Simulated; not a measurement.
## Au(110) / 4.5 Å / 2 layers Ag(110) / 5.5 Å / Au(110): current against voltage

Aim: the current through Au(110) / 4.5 Å / 2 layers Ag(110) / 5.5 Å / Au(110) against voltage, with the density solved under bias.

Program: an electronic-structure code. Level of theory: plane-wave DFT, PBE, PAW files; density and current solved under bias between two reservoirs (Landauer), atoms on ideal sites. Results are calculated unless marked as measured.

### 1. The structure

The cell holds 36 atoms: 34 Au and 2 Ag. Cell: a = 2.884 Å, b = 4.078 Å, c = 71.590 Å, α = 90.0°, β = 90.0°, γ = 90.0°. It derives from Au and Ag. Regions: left lead, 17 atoms (17 Au); right lead, 17 atoms (17 Au); film, 2 atoms (2 Ag). Vacuum lies along c.

### 2. With a voltage probe of 50 meV

The density is solved on a 7×5 mesh with one point along the slab's normal, since vacuum closes the cell; the transmission takes a finer 12×10 mesh, because tunnelling weighs small parts of the zone. The current is taken at 300 K, and the energy step of 0.036 eV resolves that Fermi function; the density is filled with the wider smearing of 0.1 eV, which the coarser mesh needs. The outer part of each lead acts as a reservoir. The middle film gets a voltage probe: a level width of 0.05 eV and a Fermi level of its own, at which no net current enters it.

Input file input.yaml:

```yaml
crystal:
  lattice:
    - [2.8837582304, 0.0, 0.0]
    - [0.0, 4.07825, 0.0]
    - [0.0, 0.0, 71.5904594978]
  atoms:
    - { symbol: Au, position: [0.0, 0.0, 0.0977783918] }
    - { symbol: Au, position: [0.5, 0.5, 0.117919052] }
    - { symbol: Au, position: [0.0, 0.0, 0.1380597121] }
    - { symbol: Au, position: [0.5, 0.5, 0.1582003723] }
    - { symbol: Au, position: [0.0, 0.0, 0.1783410325] }
    - { symbol: Au, position: [0.5, 0.5, 0.1984816926] }
    - { symbol: Au, position: [0.0, 0.0, 0.2186223528] }
    - { symbol: Au, position: [0.5, 0.5, 0.2387630129] }
    - { symbol: Au, position: [0.0, 0.0, 0.2589036731] }
    - { symbol: Au, position: [0.5, 0.5, 0.2790443332] }
    - { symbol: Au, position: [0.0, 0.0, 0.2991849934] }
    - { symbol: Au, position: [0.5, 0.5, 0.3193256535] }
    - { symbol: Au, position: [0.0, 0.0, 0.3394663137] }
    - { symbol: Au, position: [0.5, 0.5, 0.3596069739] }
    - { symbol: Au, position: [0.0, 0.0, 0.379747634] }
    - { symbol: Au, position: [0.5, 0.5, 0.3998882942] }
    - { symbol: Au, position: [0.0, 0.0, 0.4200289543] }
    - { symbol: Ag, position: [0.5, 0.5, 0.4828864919] }
    - { symbol: Ag, position: [0.0, 0.0, 0.5031451664] }
    - { symbol: Au, position: [0.0, 0.0, 0.5799710457] }
    - { symbol: Au, position: [0.5, 0.5, 0.6001117058] }
    - { symbol: Au, position: [0.0, 0.0, 0.620252366] }
    - { symbol: Au, position: [0.5, 0.5, 0.6403930261] }
    - { symbol: Au, position: [0.0, 0.0, 0.6605336863] }
    - { symbol: Au, position: [0.5, 0.5, 0.6806743465] }
    - { symbol: Au, position: [0.0, 0.0, 0.7008150066] }
    - { symbol: Au, position: [0.5, 0.5, 0.7209556668] }
    - { symbol: Au, position: [0.0, 0.0, 0.7410963269] }
    - { symbol: Au, position: [0.5, 0.5, 0.7612369871] }
    - { symbol: Au, position: [0.0, 0.0, 0.7813776472] }
    - { symbol: Au, position: [0.5, 0.5, 0.8015183074] }
    - { symbol: Au, position: [0.0, 0.0, 0.8216589675] }
    - { symbol: Au, position: [0.5, 0.5, 0.8417996277] }
    - { symbol: Au, position: [0.0, 0.0, 0.8619402879] }
    - { symbol: Au, position: [0.5, 0.5, 0.882080948] }
    - { symbol: Au, position: [0.0, 0.0, 0.9022216082] }
kpoints:
  mp_grid: { grid: [7, 5, 1] }
hamiltonian:
  xc: pbe
scf:
  occupations: { method: fermi_dirac, width: 0.1 }
  max_iter: 80
output:
  current_voltage:
    leads: [[7, 9], [26, 28]]
    bias: [0.5]
    kmesh: [12, 10]
    de: 0.036
    electrode_ends: [16, 19]
    voltage_probe: { sites: [17, 18], broadening: 0.05 }
  write_potential: true
  write_density: true
  volumetric_format: npy
```

The run is started by

```sh
$ dft run input.yaml --threads 4 --pin off --max-ram 15360MiB --backend cpu --events-out ev --progress --plain --runs-dir out
```

Numbers of over 12 decimals in the logs are rounded to 6 here.

The log of the run:

```text
Engine: dft, x86_64-unknown-linux-gnu
Pseudopotentials: kind: paw
Pseudopotential: Au, paw, valence charge 19, recommended cutoff 420 eV (normal), Au.paw
Pseudopotential: Ag, paw, valence charge 19, recommended cutoff 420 eV (normal), Ag.paw
Functional definition: PBE
  parameter kappa = 0.804
  parameter beta = 0.066725
  exchange = pbe_x(kappa = kappa, mu = beta*pi^2/3)
  correlation = pbe_c(beta = beta)
Crystal: 36 atoms, lattice volume = 841.953 Å³
Basis set: ecut = 420 eV, 16459 PW (Γ)
Bands: 411, of which v1, the nominal top of the filled ones, is band 342 counted from 1 (341 counted from 0)
Symmetry: 4 space group operations
Space group: Pmm2 (ITA 25), of the structure as read, at distance tolerance 9.4e-5 Å
k-points: 12 of 35
Non-local potential: Au, projectors of the file, l = 0: 3, l = 1: 2, l = 2: 2, l = 3: 1
Non-local potential: Ag, projectors of the file, l = 0: 3, l = 1: 2, l = 2: 2, l = 3: 1
PAW form: soft (Blöchl's): semilocal exchange-correlation on the pseudo side does not see the compensation charge
PAW one-centre angular grid: Au, 590 points (default); XC on 64 Gauss nodes
PAW one-centre angular grid: Ag, 590 points (default); XC on 64 Gauss nodes
Initial density: superposition of atomic densities (neutral atoms: chi_scale 0, normalization atom), corrected by the library's trained network
Initial wavefunctions: pseudopotential atomic-orbital guess
Functional: x = pbe(κ = 0.804, μ = 0.219515), c = pbe(β = 0.066725)
SCF iter   1: F=—  HF=-462254.060087 eV  |F-HF|=—  |Δ(HF+E_count)|=         —  Δρ=4.62e-3  dr2=2.52e1  ethr=1.77e-3  ⟨swp⟩=5.8  Hψ=18283  notcnv=0  defer=315
preconditioner: auto → LDOS  [metal: Δε(μ)=0.022 eV  Ē_g=9.780 eV  σ=0.100 eV  W_gap=0.06  n_scr=224 (ndim 8)  ℏωp=25.5 eV  f_vac=0.245  D(μ)=9.56/eV (n_scr^D=32)  β→1.0]
SCF iter   2: F=—  HF=-462253.809962 eV  |F-HF|=—  |Δ(HF+E_count)|=   2.50e-1  Δρ=1.97e-3  dr2=3.25e-1  ethr=1.77e-3  ⟨swp⟩=1.4  Hψ=5687  notcnv=0  defer=434
SCF iter   3: F=—  HF=-462253.799370 eV  |F-HF|=—  |Δ(HF+E_count)|=   1.06e-2  Δρ=9.85e-4  dr2=1.99e-2  ethr=4.75e-5  ⟨swp⟩=2.0  Hψ=6021  notcnv=0  defer=510
SCF iter   4: F=—  HF=-462253.796832 eV  |F-HF|=—  |Δ(HF+E_count)|=   2.54e-3  Δρ=2.88e-4  dr2=8.86e-4  ethr=2.91e-6  ⟨swp⟩=2.2  Hψ=6943  notcnv=0  defer=510
SCF iter   5: F=—  HF=-462253.796650 eV  |F-HF|=—  |Δ(HF+E_count)|=   1.82e-4  Δρ=5.26e-5  dr2=6.24e-5  ethr=1.29e-7  ⟨swp⟩=3.0  Hψ=9381  notcnv=0  defer=510
SCF iter   6: F=—  HF=-462253.797067 eV  |F-HF|=—  |Δ(HF+E_count)|=   4.17e-4  Δρ=2.09e-5  dr2=8.98e-6  ethr=9.12e-9  ⟨swp⟩=2.0  Hψ=6950  notcnv=0  defer=507
SCF iter   7: F=—  HF=-462253.797069 eV  |F-HF|=—  |Δ(HF+E_count)|=   1.89e-6  Δρ=9.11e-6  dr2=1.50e-6  ethr=1.31e-9  ⟨swp⟩=2.2  Hψ=7489  notcnv=0  defer=507
SCF iter   8: F=—  HF=-462253.797069 eV  |F-HF|=—  |Δ(HF+E_count)|=   1.58e-7  Δρ=2.78e-6  dr2=2.66e-7  ethr=2.19e-10  ⟨swp⟩=2.9  Hψ=8568  notcnv=0  defer=507
SCF iter   9: F=-462253.797069 eV  HF=-462253.797069 eV  |F-HF|=8.61e-9  |Δ(HF+E_count)|=   3.89e-8  Δρ=1.05e-6  dr2=2.11e-8  ethr=1.46e-11  ⟨swp⟩=14.2  Hψ=23193  notcnv=0
SCF 1 converged in 9 iterations: F = -462253.797069 eV  dr2 = 2.11e-8
  greatest PAW one-centre occupation: 1.000 electrons in one spin orbital (limit 2), on the Ag atom at site 18 (counted from 0), in its partial waves of l = 0
bias +0 V, iteration  1: dr2 1.57e-1 eV, mean Fermi level 13.5846 eV
bias +0 V, iteration  2: dr2 1.89e-2 eV, mean Fermi level 13.5821 eV
bias +0 V, iteration  3: dr2 2.22e-3 eV, mean Fermi level 13.5843 eV
bias +0 V, iteration  4: dr2 2.71e-4 eV, mean Fermi level 13.5845 eV
bias +0 V, iteration  5: dr2 3.64e-6 eV, mean Fermi level 13.5848 eV
bias +0 V, iteration  6: dr2 4.23e-7 eV, mean Fermi level 13.5849 eV
bias +0 V, iteration  7: dr2 1.02e-8 eV, mean Fermi level 13.5848 eV
transmission: 175 of 1722 steps passed
transmission: 345 of 1722 steps passed
[...]
transmission: 1722 of 1722 steps passed
bias +0.5 V, iteration  1: dr2 8.64e1 eV, mean Fermi level 13.5618 eV
bias +0.5 V, iteration  2: dr2 8.36e0 eV, mean Fermi level 13.5630 eV
bias +0.5 V, iteration  3: dr2 3.60e-1 eV, mean Fermi level 13.5711 eV
bias +0.5 V, iteration  4: dr2 6.66e-3 eV, mean Fermi level 13.5714 eV
bias +0.5 V, iteration  5: dr2 1.62e-5 eV, mean Fermi level 13.5715 eV
bias +0.5 V, iteration  6: dr2 2.76e-6 eV, mean Fermi level 13.5715 eV
bias +0.5 V, iteration  7: dr2 2.03e-6 eV, mean Fermi level 13.5716 eV
bias +0.5 V, iteration  8: dr2 1.55e-7 eV, mean Fermi level 13.5715 eV
bias +0.5 V, iteration  9: dr2 4.29e-8 eV, mean Fermi level 13.5715 eV
transmission: 177 of 1764 steps passed
transmission: 353 of 1764 steps passed
[...]
transmission: 1764 of 1764 steps passed
bias +0.5 V, iteration  1: dr2 7.12e-2 eV, mean Fermi level 13.5677 eV
bias +0.5 V, iteration  2: dr2 7.45e-5 eV, mean Fermi level 13.5689 eV
bias +0.5 V, iteration  3: dr2 3.66e-5 eV, mean Fermi level 13.5689 eV
bias +0.5 V, iteration  4: dr2 1.23e-5 eV, mean Fermi level 13.5689 eV
bias +0.5 V, iteration  5: dr2 8.38e-7 eV, mean Fermi level 13.5689 eV
bias +0.5 V, iteration  6: dr2 4.40e-7 eV, mean Fermi level 13.5689 eV
bias +0.5 V, iteration  7: dr2 4.17e-8 eV, mean Fermi level 13.5690 eV
transmission: 177 of 1764 steps passed
transmission: 353 of 1764 steps passed
[...]
transmission: 1764 of 1764 steps passed
bias +0.5 V, iteration  1: dr2 1.31e-2 eV, mean Fermi level 13.5706 eV
bias +0.5 V, iteration  2: dr2 2.67e-5 eV, mean Fermi level 13.5702 eV
bias +0.5 V, iteration  3: dr2 2.49e-6 eV, mean Fermi level 13.5701 eV
bias +0.5 V, iteration  4: dr2 3.41e-6 eV, mean Fermi level 13.5701 eV
bias +0.5 V, iteration  5: dr2 5.58e-7 eV, mean Fermi level 13.5701 eV
bias +0.5 V, iteration  6: dr2 5.20e-8 eV, mean Fermi level 13.5701 eV
transmission: 177 of 1764 steps passed
transmission: 353 of 1764 steps passed
[...]
transmission: 1764 of 1764 steps passed
WARN: The output density's exchange-correlation potential varies sharply where the density is thin. Do not read a vacuum level from v_tot or v_xc, or from such a field of the output density. On a cell that repeats whose density bears no net charge and no dipole along the vacuum's axis use v_es (v_loc + v_h of the components); under efield.dipole_correction with no amplitude use v_es + v_field, which holds any externa [...]
SCF converged after 9 iterations
Free energy (F): -462253.797069 eV
Harris-Foulkes:  -462253.797069 eV  (|F-HF|=8.61e-9)
Internal energy: -462253.477481 eV  (E = F + TS)
E sigma→0 (E₀):  -462253.637275 eV
Entropy (-TS):   -0.319588 eV (-8.877 meV/atom)
Fermi energy:    13.569300 eV
--- Per-component energies (eV) ---
  E_band       = -12118.468128
  E_kinetic    = 21628.740909
  E_local      = -1004247.302785  (includes V_loc(G=0)·N_el)
  E_nonlocal   = 2688.870040
  E_hartree    = 495380.203954
  E_xc         = -8120.263138
  E_vxc        = -9824.866070  (∫ρ·V_xc dr)
  E_paw        = -337837.892852  (= ΣΔE_a)
  E_vpaw       = -13124.367299  (= ΣTr[D̂ρ^β])
  E_aug_tail   = 0.051085  (compensation charges beyond the density's cutoff)
  E_ewald      = 368254.115306
  E_smearing   = -0.319588  (= −TS)
  E_closure    = 0.000000  (closes the sum)
  Σ components = -462253.797069   (vs F -462253.797069, Δ=0.00e0)
--- Band table (eV; the first three rows and the last of 12) ---
  k-point 0: bands = [... 338 lower, 11.9868, 12.1751, 12.1944, 12.7918, 12.8388, 13.3440, 13.5771, 13.7235, ... 65 higher]
  k-point 1: bands = [... 338 lower, 11.8696, 12.1081, 12.1180, 12.6563, 12.6576, 12.8244, 12.8496, 13.3377, ... 65 higher]
  k-point 2: bands = [... 338 lower, 11.7320, 11.8018, 11.8031, 11.8181, 11.8191, 11.8252, 11.8256, 11.8985, ... 65 higher]
  k-point 11: bands = [... 338 lower, 14.6622, 14.9452, 14.9453, 15.0789, 15.0808, 15.6118, 15.6123, 15.6821, ... 65 higher]
--- Current–voltage curve ---
  leads      : [7, 9] from 7.00 to 30.07 and [26, 28] from 41.52 to 64.59 Å, reservoirs outside 21.68 and 49.91
  electrodes : end at 30.07 and 41.52 Å
  density    : 432 bands, filled at a thermal energy of 1.000e-1 eV; current at 300 K
  bias (V)   current (A)   every other point   every other energy   edges, levels   drop (V)   electrons moved   misfit (meV)   iterations
        +0      0.0000e0            0.0000e0             0.0000e0        0.0000e0     +0.000            0.00e0           91.0   7
      +0.5     9.2273e-7           8.6003e-7            9.1876e-7      1.4260e-10     +0.491           9.32e-3           92.2   22
  At 0 V the conductance is 2.7975e-6 S, 2.3787e13 S/m².
```

Wall time 19 min (4 threads of Intel Xeon Platinum 8375C at 2.90GHz (Ice Lake), shared host); peak memory 8.1 GiB; 69 min of CPU time.

In the SCF lines HF is the Harris–Foulkes energy and dr2 the Hartree energy of the density residual, in eV; the loop may stop once dr2 is under the threshold and the program's other checks hold. Hψ counts applications of the Hamiltonian.

This step gave:

* free energy: -462253.7971 eV
* energy at zero smearing: -462253.6373 eV
* Fermi energy: 13.57 eV
* conductance at 0 V: 2.38e13 S/m²
* conductance at 0 V per cell: 0.03611 G₀
* current at 0.5 V: 9.23e-7 A
* voltage drop at 0.5 V: 0.4911 V
* cell area: 11.76 Å²
* I/V at the lowest positive bias, per cell: 0.02382 G₀

Cell area 11.761 Å². Current through one cell, I against bias:

| bias (V) | current through one cell, I (μA) |
| --- | --- |
| 0.000 | 0 |
| 0.500 | 0.923 |

Curves for up to five of the biases; the window between the two Fermi levels is ±V/2. Transmission per spin, zone mean against energy, zero at the mean Fermi level; read off at these points:

| energy (eV) | 0 V | 0.5 V |
| --- | --- | --- |
| -0.540 | - | 0.00181 |
| -0.504 | - | 0.00146 |
| -0.432 | - | 0.00225 |
| -0.396 | - | 0.00261 |
| -0.324 | - | 0.00328 |
| -0.288 | 0.0111 | 0.00394 |
| -0.216 | 0.0112 | 0.00544 |
| -0.180 | 0.0138 | 0.00653 |
| -0.144 | 0.0182 | 0.00751 |
| -0.072 | 0.0225 | 0.0106 |
| -0.036 | 0.0261 | 0.0125 |
| 0.000 | 0.0292 | 0.0155 |
| 0.036 | 0.0319 | 0.0190 |
| 0.072 | 0.0341 | 0.0225 |
| 0.144 | 0.0364 | 0.0294 |
| 0.180 | 0.0369 | 0.0319 |
| 0.216 | 0.0371 | 0.0348 |
| 0.288 | 0.0383 | 0.0383 |
| 0.324 | - | 0.0391 |
| 0.396 | - | 0.0396 |
| 0.432 | - | 0.0402 |
| 0.504 | - | 0.0438 |
| 0.540 | - | 0.0462 |

Open channels of the leads at 0 V, zone mean against energy, zero at the Fermi level:

| energy (eV) | channels left | channels right |
| --- | --- | --- |
| -0.288 | 1.44 | 1.44 |
| -0.252 | 1.44 | 1.44 |
| -0.216 | 1.44 | 1.44 |
| -0.180 | 1.43 | 1.43 |
| -0.144 | 1.41 | 1.41 |
| -0.108 | 1.41 | 1.41 |
| -0.072 | 1.38 | 1.38 |
| -0.036 | 1.41 | 1.41 |
| 0.000 | 1.41 | 1.41 |
| 0.036 | 1.41 | 1.41 |
| 0.072 | 1.41 | 1.41 |
| 0.108 | 1.41 | 1.41 |
| 0.144 | 1.41 | 1.41 |
| 0.180 | 1.43 | 1.43 |
| 0.216 | 1.43 | 1.43 |
| 0.252 | 1.39 | 1.39 |
| 0.288 | 1.46 | 1.46 |

Table of Hartree potential energy less that at 0 V, planar mean, 0.5 V by z:

| z (Å) | Hartree potential energy less that at 0 V, planar mean, 0.5 V (eV) |
| --- | --- |
| 0.0 | -0.0203 |
| 2.5 | 0.0918 |
| 5.0 | 0.201 |
| 7.5 | 0.234 |
| 10.0 | 0.234 |
| 12.5 | 0.234 |
| 15.0 | 0.233 |
| 17.5 | 0.232 |
| 20.0 | 0.231 |
| 22.5 | 0.232 |
| 25.0 | 0.232 |
| 27.5 | 0.232 |
| 30.0 | 0.232 |
| 32.5 | 0.210 |
| 35.0 | 0.169 |
| 37.5 | 0.117 |
| 40.0 | -0.208 |
| 42.5 | -0.257 |
| 45.0 | -0.261 |
| 47.5 | -0.261 |
| 50.0 | -0.259 |
| 52.5 | -0.259 |
| 55.0 | -0.261 |
| 57.5 | -0.264 |
| 60.0 | -0.264 |
| 62.5 | -0.262 |
| 65.0 | -0.262 |
| 67.5 | -0.202 |
| 70.0 | -0.0917 |

The biased cycles converged, and the potential of a lead differs from one period to the next by at most 92 meV, more than the few hundredths of an eV wanted.

By hand: at 0.5 V the transmission averages 0.0178 per spin between −V/2 and V/2, so I ≈ G0 T V = 7.748×10⁻⁵ S × 0.0178 × 0.5 V = 6.9e-7 A, against 9.2e-7 A from the program's sum. The listed transmission is the coherent part alone; the rest of the current passes by way of the voltage probe.

[end of part 1 of 2]

[Logs are printed without paths, hosts, clocks, repeated set-up lines and the standing remarks that a program may print on its own settings, such as how far it seeks lower states.]

[Hosts, paths, dates, database ids (printed as entryN), source tags and the programs' standing remarks are cut or masked in the printed files.]
